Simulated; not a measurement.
# Ag(110) / 1 × (1 Al(110), 1 Ag(110)) / Ag(110): do interface resistances add?, part 2 of 2

Wanted: transmission through repeats of Ag(110) / 1 × (1 Al(110), 1 Ag(110)) / Ag(110).

unnamed code; plane-wave DFT, PBE, PAW files; ballistic transport by layer matching (Landauer), zero bias.

So far, transmission per spin nearest the Fermi level: step 2 (with 1 film) 1.13; step 3 (15 atoms, bilayers 2) 0.930; step 4 (19 atoms, bilayers 4) 0.761; step 5 (23 atoms, bilayers 6) 0.693.

### 6. With 8 films, k-mesh 13×9×1, bilayers 8

The stack now holds 8 films; the k-mesh follows the cell, and the energies span -0.27 to 0.27 eV.

System of this step: Ag(110) / 8 × (1 Al(110), 1 Ag(110)) / Ag(110). The cell holds 27 atoms: 19 Ag and 8 Al. Cell: a = 2.889 Å, b = 4.086 Å, c = 38.766 Å, α = 87.0°, β = 87.9°, γ = 90.0°. It derives from Ag and Al. Regions: lead, 12 atoms (12 Ag); films, 15 atoms (8 Al and 7 Ag). The structure is stacked along c, and the current runs across the ab planes.

Input file input.yaml:

```yaml
crystal:
  lattice:
    - [2.8893797293, 0.0, 0.0]
    - [0.0, 4.0862, 0.0]
    - [1.4446898646, 2.0431, 38.6852595492]
  atoms:
    - { symbol: Ag, position: [0.9906638221, 0.9906638221, 0.0186723558] }
    - { symbol: Ag, position: [0.4719914662, 0.4719914662, 0.0560170675] }
    - { symbol: Ag, position: [0.9533191104, 0.9533191104, 0.0933617792] }
    - { symbol: Ag, position: [0.4346467545, 0.4346467545, 0.1307064909] }
    - { symbol: Ag, position: [0.9159743987, 0.9159743987, 0.1680512026] }
    - { symbol: Ag, position: [0.3973020428, 0.3973020428, 0.2053959143] }
    - { symbol: Al, position: [0.8788892875, 0.8788892875, 0.242221425] }
    - { symbol: Ag, position: [0.3604765321, 0.3604765321, 0.2790469357] }
[... 15 atom lines left out ...]
    - { symbol: Ag, position: [0.0653532455, 0.0653532455, 0.8692935091] }
    - { symbol: Ag, position: [0.5466808896, 0.5466808896, 0.9066382208] }
    - { symbol: Ag, position: [0.0280085338, 0.0280085338, 0.9439829325] }
    - { symbol: Ag, position: [0.5093361779, 0.5093361779, 0.9813276442] }
kpoints:
  mp_grid: { grid: [13, 9, 1] }
hamiltonian:
  xc: pbe
scf:
  occupations: { method: fermi_dirac, width: 0.1 }
output:
  transmission:
    leads: [[0, 1]]
    kmesh: [26, 18]
    e_range: [-0.27, 0.27]
    de: 0.036
  write_potential: true
  write_density: true
  volumetric_format: npy
```

The run is started by

```console
$ dft run input.yaml --threads 4 --pin off --max-ram 8192MiB --backend cpu --events-out ev --progress --plain --runs-dir out
```

The job ended after 7.6 min (4 threads of Arm Neoverse V2, shared host; peak memory 4.7 GiB; 29 min of CPU time).

This step gave:

| Property | Result |
| --- | --- |
| free energy | -148520.8388 eV |
| energy at zero smearing | -148520.6974 eV |
| Fermi energy | 14.92 eV |
| step of the lead's potential | 3 meV |
| ballistic conductance of the lead | 9.05e14 S/m² |
| estimated errors of the lead's conductance | 0, 4.8, 0.1 % (band edges, k-mesh, distance from neutral) |
| lead conductance per cell | 1.379 G₀ |
| conductance of the junction | 4.42e14 S/m² |
| junction conductance per cell | 0.6729 G₀ |
| estimated errors of the junction's conductance | 0, 0, 6.8, 1.3, 0.5 % (energy step, band edges, k-mesh, leads' steps, distance from neutral) |
| area resistance that the stack adds (contact term taken off, spin by spin) | 1.160 fΩ m² |

Per spin. The transmission, zone mean by energy, zero at the Fermi level:

```csv
energy (eV),"transmission, zone mean"
-0.270,0.638
-0.234,0.635
-0.198,0.652
-0.162,0.644
-0.126,0.646
-0.090,0.648
-0.054,0.650
-0.018,0.641
0.018,0.688
0.054,0.698
0.090,0.718
0.126,0.726
0.162,0.730
0.198,0.746
0.234,0.753
0.270,0.766
```

The conductance of the junction is 4.4e14 S/m², 3.2 % under the 4.6e14 S/m² of the last finished run, within the error estimates, leads' steps apart, of 6.3 and 6.8 %.

### 7. Cost and result by level

Times are for 4 threads of Arm Neoverse V2, shared host. The series side by side:

```csv
no.,bilayers,"area resistance that the stack adds (contact term taken off, spin by spin) (fΩ m²)",conductance of the junction (S/m²),time,memory (GiB)
1,1,0.2419,7.42e14,8.2 min,2.4
2,2,0.5456,6.06e14,4.6 min,3.0
3,4,0.9246,4.93e14,5 min,2.7
4,6,1.089,4.56e14,6.1 min,3.7
5,8,1.160,4.42e14,7.6 min,4.7
```

### 8. With 2 films

A repeat with a changed input, to see how far the result depends on it.

This step: plane-wave DFT, PBE, PAW files; ballistic transport by layer matching (Landauer), zero bias; changed: scf.mixing.algorithm = "broyden", scf.mixing.beta = 0.7, scf.mixing.ndim = 8, kpoints.mp_grid.shift = [0.5, 0.5, 0.5].

System of this step: Ag(110) / 2 × (1 Al(110), 1 Ag(110)) / Ag(110). The cell holds 15 atoms: 13 Ag and 2 Al. Cell: a = 2.889 Å, b = 4.086 Å, c = 21.735 Å, α = 84.6°, β = 86.2°, γ = 90.0°. It derives from Ag and Al. Regions: lead, 12 atoms (12 Ag); films, 3 atoms (2 Al and 1 Ag). The structure is stacked along c, and the current runs across the ab planes.

Input file input.yaml:

```yaml
crystal:
  lattice:
    - [2.8893797293, 0.0, 0.0]
    - [0.0, 4.0862, 0.0]
    - [1.4446898646, 2.0431, 21.5900062706]
  atoms:
    - { symbol: Ag, position: [0.9832713126, 0.9832713126, 0.0334573748] }
    - { symbol: Ag, position: [0.4498139378, 0.4498139378, 0.1003721245] }
    - { symbol: Ag, position: [0.9163565629, 0.9163565629, 0.1672868741] }
    - { symbol: Ag, position: [0.3828991881, 0.3828991881, 0.2342016238] }
    - { symbol: Ag, position: [0.8494418133, 0.8494418133, 0.3011163734] }
    - { symbol: Ag, position: [0.3159844384, 0.3159844384, 0.3680311231] }
    - { symbol: Al, position: [0.7829922192, 0.7829922192, 0.4340155616] }
    - { symbol: Ag, position: [0.25, 0.25, 0.5] }
    - { symbol: Al, position: [0.7170077808, 0.7170077808, 0.5659844384] }
    - { symbol: Ag, position: [0.1840155616, 0.1840155616, 0.6319688769] }
    - { symbol: Ag, position: [0.6505581867, 0.6505581867, 0.6988836266] }
    - { symbol: Ag, position: [0.1171008119, 0.1171008119, 0.7657983762] }
    - { symbol: Ag, position: [0.5836434371, 0.5836434371, 0.8327131259] }
    - { symbol: Ag, position: [0.0501860622, 0.0501860622, 0.8996278755] }
    - { symbol: Ag, position: [0.5167286874, 0.5167286874, 0.9665426252] }
kpoints:
  mp_grid: { grid: [13, 9, 2], shift: [0.5, 0.5, 0.5] }
hamiltonian:
  xc: pbe
scf:
  occupations: { method: fermi_dirac, width: 0.1 }
  mixing: { algorithm: broyden, beta: 0.7, ndim: 8 }
output:
  transmission:
    leads: [[0, 1]]
    kmesh: [26, 18]
    e_range: [-0.27, 0.27]
    de: 0.036
  write_potential: true
  write_density: true
  volumetric_format: npy
```

It took 4.7 min on 4 threads; peak memory 2.8 GiB.

Numbers from this step:

| Property | Result |
| --- | --- |
| free energy | -99752.3427 eV |
| energy at zero smearing | -99752.2681 eV |
| Fermi energy | 16.27 eV |
| step of the lead's potential | 2.7 meV |
| ballistic conductance of the lead | 9.02e14 S/m² |
| estimated errors of the lead's conductance | 0, 4.7, 0.3 % (band edges, k-mesh, distance from neutral) |
| lead conductance per cell | 1.374 G₀ |
| conductance of the junction | 6.08e14 S/m² |
| junction conductance per cell | 0.9263 G₀ |
| estimated errors of the junction's conductance | 0, 0, 3.3, 0.4, 0 % (energy step, band edges, k-mesh, leads' steps, distance from neutral) |
| area resistance that the stack adds (contact term taken off, spin by spin) | 0.5362 fΩ m² |

Per spin. Transmission, zone mean against energy, zero at the Fermi level:

```csv
energy (eV),"transmission, zone mean"
-0.270,0.930
-0.234,0.944
-0.198,0.938
-0.162,0.928
-0.126,0.922
-0.090,0.921
-0.054,0.915
-0.018,0.932
0.018,0.921
0.054,0.922
0.090,0.925
0.126,0.923
0.162,0.917
0.198,0.914
0.234,0.908
0.270,0.897
```

With the changed settings the conductance of the junction moves by 0.28 % from the earlier run's 6.1e14 S/m².

### 9. Summary of results

- area resistance, 1 film: 0.242 fΩ m²
- area resistance, 2 films: 0.546 fΩ m²
- area resistance, 4 films: 0.925 fΩ m²
- area resistance, 6 films: 1.09 fΩ m²
- area resistance, 8 films: 1.16 fΩ m²

What this shows: The stack adds 0.24 fΩ m² with 1 film and 1.2 fΩ m² with 8. From 2 to 8 films it grows by 113 %. The last film adds 0.035 fΩ m², against 0.24 per film at the start: coherent reflections don't add like series resistors. Atoms sit on ideal sites and aren't relaxed. Al(110) is stretched by 0.94 % in plane to fit Ag(110), at its own atomic volume.

[Logs are printed without paths, hosts, clocks, repeated set-up lines and the standing remarks that a program may print on its own settings, such as how far it seeks lower states.]

[Hosts, paths, dates, database ids (printed as entryN), source tags and the programs' standing remarks are cut or masked in the printed files.]
